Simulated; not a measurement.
# BN: polytypes and their gaps

Polytypes differ only in how the bilayers stack. How do gap and energy follow the share h of hexagonal layers?

Calculated with an electronic-structure code, PBEsol, PAW files of the set soft_1, cutoff 600 eV, Fermi–Dirac smearing 0.02 eV, k-mesh 16×16×16, no spin polarisation, no spin-orbit coupling in one row; meshes follow the cell at fixed spacing.

```csv
polytype,h,atoms,space group,in-plane a (Å),gap (eV),lowest empty level,energy above the first row (meV a formula unit)
3C,0,2,F-43m,2.5492,4.293,"off Γ, indirect",0.0
8H,0.25,16,P6_3mc,2.5470,4.780,"off Γ, indirect",6.7
15R,0.4,10,R3m,2.5456,5.049,"off Γ, indirect",10.8
4H,0.5,8,P6_3mc,2.5447,5.366,"off Γ, indirect",13.6
9R,0.6667,6,R3m,2.5434,5.400,"off Γ, indirect",20.5
2H,1,4,P6_3mc,2.5406,4.958,"off Γ, indirect",33.9
```

**Question.** Estimate the gap at h = 0.3333, a row left out above.

The gap is fitted as a line in h, over h = 0, 0.25, 0.4 and 0.5. Rows of larger h or with the lowest empty level of another kind are set aside; among the rest its place may still shift.

A straight line through the 4 rows: the means are 0.2875 for h and 4.872 for the gap, Σ(Δx)² = 0.1419 and ΣΔxΔy = 0.2948, so the slope is 0.2948/0.1419 = 2.0779 and the intercept 4.872 − (2.0779)(0.2875) = 4.2746.

The line gives 4.967 eV. The run itself gives 5.040 eV, so the estimate misses by 0.073 eV; the fitted rows themselves lie up to 0.057 eV off the law.

With the withheld row included, the lowest energy is at h = 0, and all rows lie within 33.9 meV a formula unit; the meshes differ from cell to cell, so differences of a meV or two aren't resolved. Semilocal functionals give gaps that are too small, and the error differs from valley to valley, so the order of close valleys can be wrong too.

Wall times in the study that this comes from, which may hold more runs than are used here (cell relaxation and bands, PBEsol, BN, cutoff 600 eV), on shared hosts:

| atoms | k-mesh | hardware | wall time |
| --- | --- | --- | --- |
| 2 | 16×16×16 | 4 threads of Arm Neoverse V1 | 4.3 s |
| 16 | 15×15×2 | 4 threads of Arm Neoverse V2 | 51 s |
| 12 | 15×15×3 | 4 threads of Arm Neoverse V2 | 28 s |
| 10 | 15×15×15 | 4 threads of Arm Neoverse V2 | 2.2 min |
| 8 | 15×15×4 | 4 threads of Arm Neoverse V2 | 18 s |
| 6 | 15×15×15 | 4 threads of Arm Neoverse V1 | 76 s |
| 4 | 15×15×8 | 4 threads of Arm Neoverse V1 | 12 s |

[Logs are printed without paths, hosts, clocks, repeated set-up lines and the standing remarks that a program may print on its own settings, such as how far it seeks lower states.]
